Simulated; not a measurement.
# TeWSe monolayer, Janus: optical mode 4 E to A' single part against strain, fitted and tested on a withheld row

System: TeWSe monolayer, Janus, 1 W, 1 Se and 1 Te in the cell.

Method: DFT PBEsol, scalar-relativistic, plane waves, PAW; PAW set soft_1. Settings shared by all rows: cutoff 420 eV, 9×9×1 k-mesh. The width is clamped, so the contraction across the strain that a free sheet shows is left out. These are harmonic frequencies at zero temperature: anharmonic shifts, linewidths and thermal expansion are left out. Spin-orbit coupling is left out, which can matter for the heavy elements here. The starting cell was built on a prototype and not taken from a measurement. The PAW files were made for PBE; the program adapts parts of them to the functional of the run, but their partial waves stay those of PBE, an approximation that was not tested in this session. Only the zone centre was solved, so an instability at another wavevector cannot show here.

Optical modes are counted from below at rest and tracked from member to member by their patterns, and modes that stay within 0.3 cm⁻¹ of each other stand once; the cell is clamped and the atoms are relaxed.

Results; the value marked ? is withheld:

| strain (%) | optical mode 4 E to A' single part (cm⁻¹) |
| --- | --- |
| -3 | 230.22 |
| -2 | 229.02 |
| -1 | 227.68 |
| 0 | ? |
| 1 | 224.71 |
| 2 | 223.09 |
| 3 | 221.42 |
| 4 | 219.73 |
| 5 | 218.04 |

Q: Fit the rows given and predict the optical mode 4 E to A' single part at strain = 0 %.

**Law.** A mode that keeps its pattern shifts smoothly with strain, linearly at first; a cubic holds the slope and its change. In symbols, ω = c0 + c1 x + c2 x² + c3 x³, x in %, with optical mode 4 E to A' single part in cm⁻¹.

**Fit.** Least squares on 8 rows gives c0 = 226.24, c1 = -1.4975, c2 = -0.04652 and c3 = 0.0035712.

| strain (%) | computed | fit | computed − fit |
| --- | --- | --- | --- |
| -3 | 230.22 | 230.217 | 0.003 |
| -2 | 229.02 | 229.020 | 0.000 |
| -1 | 227.68 | 227.687 | -0.007 |
| 1 | 224.71 | 224.700 | 0.010 |
| 2 | 223.09 | 223.087 | 0.003 |
| 3 | 221.42 | 221.425 | -0.005 |
| 4 | 219.73 | 219.734 | -0.004 |
| 5 | 218.04 | 218.036 | 0.004 |

At zero strain the mode shifts by -1.5 cm⁻¹, or -0.662 %, for each percent of strain.

**Prediction.** At strain = 0 % the law predicts 226.240 cm⁻¹. The computed value is 226.24 cm⁻¹, within one unit of its last digit of the prediction. The row lies between fitted rows, so this is an interpolation. The miss is of the size of the rounding of the printed values.

Measured cost of this study's runs, whether or not they are used above (PBEsol, TeWSe, 3 atoms, k-mesh 9×9×1, cutoff 420 eV), all on 4 threads of Arm Neoverse V1, shared host:

| run | runs | wall time |
| --- | --- | --- |
| cell relaxation | 3 | 8.3 to 25 s each |
| DFPT phonons | 9 | 46 to 75 s each |
| relaxation of atoms | 8 | 31 to 34 s each |

[Hosts, paths, dates, database ids (printed as entryN), source tags and the programs' standing remarks are cut or masked in the printed files.]
